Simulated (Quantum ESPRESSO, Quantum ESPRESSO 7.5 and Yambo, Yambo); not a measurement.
# OsClF (1T monolayer (Janus)): G0W0 with and without spin-orbit coupling

Wanted: the effect of spin-orbit coupling on the quasiparticle gap of OsClF (1T monolayer (Janus)).

Method: PBE and many-body steps on it, plane waves, in Quantum ESPRESSO 7.5 and Yambo 5.3.0.

## Step 1: Set-up

The cell holds 3 atoms: 1 Os, 1 F and 1 Cl. Cell: a = 3.487 Å, b = 3.487 Å, c = 14.000 Å, α = 90.0°, β = 90.0°, γ = 120.0°. Vacuum lies along c.

The structure was relaxed with PBE. The runs that relaxed it are not among those shown. Spin-orbit coupling is left out unless a step names it.

## Step 2: Empty states on the mesh, 9×9×1 mesh, 94 bands

This step: Quantum ESPRESSO 7.5; DFT, PBE, plane waves, norm-conserving pseudopotentials.

The sums over transitions need many empty states on a uniform mesh; this step solves for them.

pw.in

```
&control
  calculation = 'nscf'
  prefix = 'x'
  outdir = 'o'
  pseudo_dir = 'pseudo'
/
&system
  ibrav = 0
  nat = 3
  ntyp = 3
  ecutwfc = 72.0
  nbnd = 94
  force_symmorphic = .true.
/
&electrons
  conv_thr = 1e-9
  electron_maxstep = 80
  diago_full_acc = .true.
  diago_thr_init = 5e-6
/
ATOMIC_SPECIES
  Os 190.23 Os.upf
  F 18.998 F.upf
  Cl 35.45 Cl.upf
CELL_PARAMETERS angstrom
  3.4865083883 -0.0000000001 0.0000000000
  -1.7432541941 3.0194048348 0.0000000000
  0.0000000000 0.0000000000 14.0000000000
ATOMIC_POSITIONS crystal
  Os 0.0000000000 0.0000000000 0.4997666318
  F 0.3333333333 0.6666666667 0.5757877442
  Cl 0.6666666667 0.3333333333 0.4244456239
K_POINTS automatic
  9 9 1 0 0 0
```

Started as:

```console
> OMP_NUM_THREADS=1 mpirun -n 4 pw.x -nk 4 -in pw.in > pw.out
```

Log:

```text
Program PWSCF v.7.5 starts

     This program is part of the open-source Quantum ESPRESSO suite
     for quantum simulation of materials; please cite
         "P. Giannozzi et al., J. Phys.:Condens. Matter 21 395502 (2009);
         "P. Giannozzi et al., J. Phys.:Condens. Matter 29 465901 (2017);
         "P. Giannozzi et al., J. Chem. Phys. 152 154105 (2020);
     in publications or presentations arising from this work. More details at

     Atomic positions and unit cell read from directory:
     o/x.save/

     Message from routine setup:
[...]
k = 0.0000 0.2566 0.0000 ( 10237 PWs)   bands (ev):

[...]
30.4022  30.5797  30.9500  31.2797  31.6092  32.0192  32.0621  32.4957
    32.7708  33.1054  33.7551  34.0457  34.5696  34.9176  35.0495  35.6717
    36.1417  36.4741  36.6867  37.0660  37.8801  38.4261

          k = 0.0000 0.3849 0.0000 ( 10282 PWs)   bands (ev):

     [... further k-points ...]

     highest occupied, lowest unoccupied level (ev):     0.1958    1.5204

     XML data file, pseudopotentials, collected wavefunctions

=------------------------------------------------------------------------------=
   JOB DONE.
=------------------------------------------------------------------------------=
```

Elapsed: 20 s, on 4 MPI ranks of Arm Neoverse V2, shared host; peak memory 0.6 GiB.

Numbers from this step:

```
gap                                                           : 1.325 eV
k of the valence top                                          : 0, 0.1111, 0
k of the conduction bottom                                    : 0.2222, 0.2222, 0
least direct gap                                              : 1.693 eV
k points computed                                             : 12
lowest point of the top converged band, above the valence top : 37.27 eV
```

On this mesh the gap is 1.325 eV.

The density comes from a self-consistent run that is not shown.

## Step 3: Conversion and set-up

This step: Yambo 5.3.0; conversion and set-up on PBE, plane waves, norm-conserving pseudopotentials.

The states are converted to the many-body program's format and the q mesh is built.

Started as:

```console
> (cd o/x.save; p2y > p2y.log; mv SAVE ../..); yambo > setup.log
```

Log:

```text
 Yambo, version 5.3.0

 [02] CORE Variables Setup
 =========================

  [02.01] Unit cells
  ==================

  Cell kind             :  HCP
  Atoms in the cell     :  Os  F  Cl
  number of Os atoms    :  1
  number of F  atoms    :  1
  number of Cl atoms    :  1

  List of atomic masses
  Mass of Os    :  190.2300
  Mass of F     :  18.99800
  Mass of Cl    :  35.45000

  List of atomic coordinates    : [cc]
  Os1       :   0.00000   0.00000  13.22191  order 1
  F1       : -0.26644E-09   3.8039       15.233      order 2
[...]
K/Q-points units:
 rlu = crystal or reduced units; cc = cartesian coordinates; iku = interal k-units

 Q [ 1]         [rlu]:  0.000000  0.000000  0.000000
 Q [ 2]         [rlu]:  0.22827E-17  0.11111       0.0000
 Q [ 3]         [rlu]:  0.45655E-17  0.22222       0.0000
[...]
Q [ 8]         [rlu]:  0.111111  0.333333  0.000000
 Q [ 9]         [rlu]:  0.111111  0.444444  0.000000
 Q [10]         [rlu]:  0.222222  0.222222  0.000000
 Q [11]         [rlu]:  0.222222  0.333333  0.000000
 Q [12]         [rlu]:  0.333333  0.333333  0.000000

  [03.01] X indexes
  =================

   [03.01.01] Sigma indexes
   ========================

 [06] Game Over & Game summary
```

## Step 4: Scalar-relativistic

G0W0 replaces the xc potential by the self-energy, built once from these orbitals. Only a window of levels is corrected, while the sums run over the empty bands that the input names.

This step: G0W0 on PBE, plane waves, norm-conserving pseudopotentials.

gw1.in

```
HF_and_locXC
gw0
dyson
ppa
em1d
rim_cut
rim_w
RandQpts= 3000000
RandGvec= 100 RL
CUTGeo= "slab z"
RandGvecW= 9 RL
EXXRLvcs= 72 Ry
VXCRLvcs= 288 Ry
Chimod= "HARTREE"
% BndsRnXp
 1 | 94 |
%
NGsBlkXp= 8 Ry
% LongDrXp
 1 | 1 | 0 |
%
% GbndRnge
 1 | 94 |
%
DysSolver= "n"
ExtendOut
PPAPntXp= 27.21138 eV
% QPkrange
 2 | 2 | 14 | 17 |
 10 | 10 | 14 | 17 |
 1 | 1 | 14 | 17 |
%
```

Started as:

```console
> OMP_NUM_THREADS=1 mpirun -n 4 yambo -F gw1.in -J gw1 -C gw1 > gw1.log
```

Log:

```text
 Yambo, version 5.3.0

 [02] CORE Variables Setup
 =========================

  [... cell, symmetries and grids as in the set-up ...]

  [02.05] Energies & Occupations
  ==============================

  [X] === General ===
  [X] Electronic Temperature                        :  0.000000  0.000000 [eV K]
  [X] Bosonic    Temperature                        :  0.000000  0.000000 [eV K]
  [X] Finite Temperature mode                       : no
  [X] El. density                                   :  0.20355E+24 [cm-3]
  [X] Fermi Level                                   :  0.195825 [eV]

  [X] === Gaps and Widths ===
  [X] Conduction Band Min                           :  1.324621 [eV]
  [X] Valence Band Max                              :  0.000000 [eV]
  [X] Filled Bands                                  :  15
  [X] Empty Bands                                   :   16   94
  [X] Direct Gap                                    :  1.692569 [eV]
  [X] Direct Gap localized at k                     :  10
  [X] Indirect Gap                                  :  1.324621 [eV]
  [X] Indirect Gap between kpts                     :   2  10
  [X] Last valence band width                       :  0.392972 [eV]
  [X] 1st conduction band width                     :  1.134148 [eV]

 [03] Transferred momenta grid and indexing
 ==========================================

 IBZ Q-points                                      :  12
 BZ  Q-points                                      :   81

 K/Q-points units:
 rlu = crystal or reduced units; cc = cartesian coordinates; iku = interal k-units

 Q [ 1]         [rlu]:  0.000000  0.000000  0.000000
 Q [ 2]         [rlu]:  0.22827E-17  0.11111       0.0000
 Q [ 3]         [rlu]:  0.45655E-17  0.22222       0.0000
 Q [ 4]         [rlu]:  0.68482E-17  0.33333       0.0000
 Q [ 5]         [rlu]:  0.91310E-17  0.44444       0.0000
 Q [ 6]         [rlu]:  0.111111  0.111111  0.000000
 Q [ 7]         [rlu]:  0.111111  0.222222  0.000000
 Q [ 8]         [rlu]:  0.111111  0.333333  0.000000
 Q [ 9]         [rlu]:  0.111111  0.444444  0.000000
 Q [10]         [rlu]:  0.222222  0.222222  0.000000
 Q [11]         [rlu]:  0.222222  0.333333  0.000000
 Q [12]         [rlu]:  0.333333  0.333333  0.000000

 [04] Coloumb potential Random Integration (RIM)
 ===============================================

 Performing RIM of v_slab

  [04.01] RIM initialization
  ==========================

  * Diagonal components only detected *

  8 x (sBL volume)        :  0.024632 [a.u.]
  sBZ random points       :  3000000
  Points outside the sBZ  :  24000829
  RL volume               :  0.249404 [a.u.]
  Integrated volume       :  0.249395 [a.u.]

  [04.02] RIM integrals
  =====================

  Gamma point sphere radius             :  0.028729 [a.u.]
  Points outside the sphere             :  2398884
  [Int_sBZ(q=0) 1/q^2]*(Vol_sBZ)^(-1/3) =:  7.155240
                                 should be <:  7.795600

  Summary of Coulomb integrals for non-metallic bands |Q|[au] RIM/Bare

  Q [1] 0.100000E-4 0.917856 * Q [2] 0.122354 0.868056
  Q [6] 0.211923 0.972757 * Q [3] 0.244707 0.988039
  Q [7] 0.323717 1.003926 * Q [4] 0.367061 1.006607
  Q [10] 0.423846 1.007414 * Q [8] 0.441153 1.007412
  Q [5] 0.489415 1.006985 * Q [11] 0.533327 1.006332
  Q [9] 0.560695 1.005945 * Q [12] 0.635769 1.004859
  Non-periodic chartesian directions : none
  Optical renormalization            :  26.45617 [au]
  Polarizability dimension           : length

 [05] Coloumb potential CutOffslab
 =================================

 Cut directionsZ
 Slab Cutoff:Z
 Symmetry test passed : yes

 [06] Dipoles
 ============

  [06.01] Setup: observables and procedures
  =========================================

  [WARNING] [x,Vnl] slows the Dipoles computation. To neglect it rename the ns.kb_pp file

 [07] Dynamic Dielectric Matrix (PPA)
 ====================================

 [WR./gw1//ndb.pp]---------------------------------------------------------------
[...]
BZ Q point size factor                           : -1.000000
  X Optical Averaged directions                    : none

 [08] Local Exchange-Correlation + Non-Local Fock
 ================================================

 [VXC] Plane waves :   82061
 [EXS] Plane waves :  10193

 QP @ state[ 1 ] K range:  1  2
 QP @ state[ 1 ] b range:  14  17
 QP @ state[ 2 ] K range:  10  10
 QP @ state[ 2 ] b range:  14  17

 [xc] Functional : Perdew, Burke & Ernzerhof(X)+Perdew, Burke & Ernzerhof(C)
 [xc] LIBXC used to calculate xc functional
  PP Number of Atomic Species                      :  3
  NLCC RL compoments                               :   82061
  PP Number of Atomic Species                      :  3
  NLCC RL compoments                               :   82061

 [xc] E_xc :  -17.10152 [Ha]
      E_xc :  -34.20304 [Ry]

  Local XC kind (lXC) : Perdew, Burke & Ernzerhof(X)+Perdew, Burke & Ernzerhof(C)
  Non-Local XC kind (nlXC) : Hartree-Fock

  Corrections @ K [1] :  [eV]
 <14|nlXC|14> = -21.42032 -0.46092E-17 <14|lXC|14> = -17.95316  0.94408E-16
 <15|nlXC|15> = -19.79855 -0.49841E-17 <15|lXC|15> = -16.75634 -0.75527E-15
 <16|nlXC|16> = -13.43318  0.50323E-18 <16|lXC|16> = -19.02241  0.11329E-14
 <17|nlXC|17> = -13.43319 -0.48110E-18 <17|lXC|17> = -19.02242 -0.18882E-15

  Corrections @ K [2] :  [eV]
 <14|nlXC|14> = -21.73514 -0.18473E-17 <14|lXC|14> = -18.24074  0.000000
 <15|nlXC|15> = -20.72978 -0.33985E-17 <15|lXC|15> = -17.54145 -0.18882E-15
[...]
Corrections @ K [10] :  [eV]
[...]
<15|nlXC|15> = -22.11036 -0.74094E-17 <15|lXC|15> = -18.81427  0.000000
 <16|nlXC|16> = -12.79757  0.83464E-18 <16|lXC|16> = -18.05726 -0.23602E-16
 <17|nlXC|17> = -13.24684 -0.18849E-18 <17|lXC|17> = -18.65512  0.000000

 [09] Dyson equation: Newton solver
 ==================================

  [09.01] RIM-W interpolation
  ===========================

  [WARNING] RIM-W works only for 2D semiconductors with slab cutoff
  Found compatible q grid: 2D
  q_min[ 1 ]:  0.11111      0.32654E-11   0.0000     [rlu]
   0.111111  0.055556  0.000000 [iku]
  q_min[ 2 ]:  0.22827E-17  0.11111       0.0000     [rlu]
   0.36799E-11  0.11111       0.0000     [iku]
  G-vectors :   9
  G-vectors loaded:   61
  Number of interpolated frequencies:  2

  Evaluating coefficients q = 0
  Evaluating coefficients q = 0

  [09.02] RIM-W integrals
  =======================

  8 x (sBL volume)        :  0.024632 [a.u.]
  sBZ random points       :  3000000
  Points outside the sBZ  :  24000829
  RL volume               :  0.249404 [a.u.]
  Integrated volume       :  0.249395 [a.u.]

  [09.03] RIM integrals
  =====================

  Comparison between head Wc = W - v averages: < Wc > [au] RIM-W/RIM

   < -Wc [Q = 1] > 0.225627E-1 0.268019E-4 * < -Wc [Q = 2] > 0.004995 0.004892
   < -Wc [Q = 3] > 0.001085 0.001068 * < -Wc [Q = 4] > 0.385949E-3 0.381809E-3
   < -Wc [Q = 5] > 0.177403E-3 0.176128E-3 * < -Wc [Q = 6] > 0.001534 0.001507
   < -Wc [Q = 7] > 0.538270E-3 0.532092E-3 * < -Wc [Q = 8] > 0.236691E-3 0.234904E-3
   < -Wc [Q = 9] > 0.122143E-3 0.121510E-3 * < -Wc [Q = 10] > 0.264960E-3 0.263000E-3
   < -Wc [Q = 11] > 0.141404E-3 0.140691E-3 * < -Wc [Q = 12] > 0.864618E-4 0.861574E-4

  Comparison between head Wc = W - v averages: < Wc > [au] RIM-W/RIM

   < -Wc [G = 1,G`=0] > 0.225627E-1 0.268019E-4 * < -Wc [G = 2,G`=0] >-0.001085 0.000000
   < -Wc [G = 3,G`=0] >-0.001085 0.000000 * < -Wc [G = 4,G`=0] > 0.356874E-4  0.00000
   < -Wc [G = 5,G`=0] > 0.356916E-4  0.00000 * < -Wc [G = 6,G`=0] > 0.159167E-4  0.00000
   < -Wc [G = 7,G`=0] > 0.159082E-4  0.00000 * < -Wc [G = 8,G`=0] >-0.613006E-5  0.00000
   < -Wc [G = 9,G`=0] >-0.612929E-5  0.00000

 [10] G0W0 (W PPA)
 =================

 [  GW  ] Bands range     :    1   94
 [GW/PPA] G damping       :  0.100000 [eV]

 QP @ state[ 1 ] K range:  1  2
 QP @ state[ 1 ] b range:  14  17
 QP @ state[ 2 ] K range:  10  10
 QP @ state[ 2 ] b range:  14  17

  Sc/G bands                                       :    1   94
  Sc/G damping                                     :  0.100000 ev
  Sc bands terminator                              : no
  Sx RL components                                 :  10193

  QP @ state[ 1 ] K range                          :  1  2
  QP @ state[ 1 ] b range                          :  14  17
  QP @ state[ 2 ] K range                          :  10  10
  QP @ state[ 2 ] b range                          :  14  17
  GF energies kind                                 : Perdew, Burke & Ernzerhof(X)+Perdew, Burke & Ernzerhof(C)
  GF WF`s kind                                     : Perdew, Burke & Ernzerhof(X)+Perdew, Burke & Ernzerhof(C)
  Xs energies kind                                 : Perdew, Burke & Ernzerhof(X)+Perdew, Burke & Ernzerhof(C)
  Xs WF`s kind                                     : Perdew, Burke & Ernzerhof(X)+Perdew, Burke & Ernzerhof(C)

 [14] Game Over & Game summary
```

Numbers from this step:

| Item | Value |
| --- | --- |
| G0W0 gap on the points computed | 2.709 eV |
| starting gap on the mesh | 1.325 eV |
| k of the valence top | 0, 0.1111, 0 |
| k of the conduction bottom | 0.2222, 0.2222, 0 |
| least direct G0W0 gap on the computed points | 2.869 eV |
| Z at the valence top | 0.7553 |
| Z at the conduction bottom | 0.7599 |

The gap on the mesh goes from 1.32 eV to 2.71 eV, a correction of +1.38 eV.

## Step 5: Empty states on the mesh, 9×9×1 mesh, 188 bands

This step: Quantum ESPRESSO 7.5; DFT, PBE with spin-orbit coupling, plane waves, norm-conserving pseudopotentials.

Edit pw.in of step 2 so:

```diff
@@ -11,4 +11,6 @@
   ecutwfc = 72.0
-  nbnd = 94
+  nbnd = 188
   force_symmorphic = .true.
+  noncolin = .true.
+  lspinorb = .true.
 /
```

Started as:

```console
> OMP_NUM_THREADS=1 mpirun -n 4 pw.x -nk 4 -in pw.in > pw.out
```

Log:

```text
[banner, memory and clock lines left out]
Program PWSCF v.7.5 starts

     Atomic positions and unit cell read from directory:
     o/x.save/

     Message from routine setup:
     using ibrav=0 with symmetry is DISCOURAGED, use correct ibrav instead

     G-vector sticks info

     bravais-lattice index     =            0
     lattice parameter (alat)  =       6.5885  a.u.
     unit-cell volume          =     994.5731 (a.u.)^3
     number of atoms/cell      =            3
     number of atomic types    =            3
     number of electrons       =        30.00
[...]
[... 12 further rows ...]
[...]
37.2384  37.2521  37.4674  37.4700

          k = 0.0000 0.2566 0.0000 ( 10237 PWs)   bands (ev):

[...]
18.1557  18.1582  18.2638  18.2695  18.6457  18.6561  19.0658  19.0674
     [... 12 further rows ...]
    36.1205  36.1559  36.4592  36.4767  36.6767  36.6975  37.0415  37.0866
    37.8615  37.8878  38.3694  38.3979

          k = 0.0000 0.3849 0.0000 ( 10282 PWs)   bands (ev):

     [... further k-points ...]

     highest occupied, lowest unoccupied level (ev):     0.3910    1.5026

     XML data file, pseudopotentials, collected wavefunctions
```

Run time: 2.1 min. Hardware: 4 MPI ranks; peak memory 1.6 GiB.

Numbers from this step:

* gap: 1.112 eV
* k of the valence top: 0.1111, 0.1111, 0
* k of the conduction bottom: 0.2222, 0.2222, 0
* least direct gap: 1.311 eV
* k points computed: 12
* lowest point of the top converged band, above the valence top: 37.08 eV

On this mesh the gap is 1.112 eV.

The density comes from a self-consistent run that is not shown, made with spin-orbit coupling and fully relativistic files.

(Continued in part 2 of 2.)

[Paths, hosts, dates, memory and timing lines, banners, echoed tables and standing remarks are left out of the program output.]

[Logs are printed without paths, hosts, clocks, repeated set-up lines and the standing remarks that a program may print on its own settings, such as how far it seeks lower states.]

[Runs of the session that timed out or met a known fault of the program may be left out.]

[Hosts, paths, dates, database ids (printed as entryN), source tags and the programs' standing remarks are cut or masked in the printed files.]
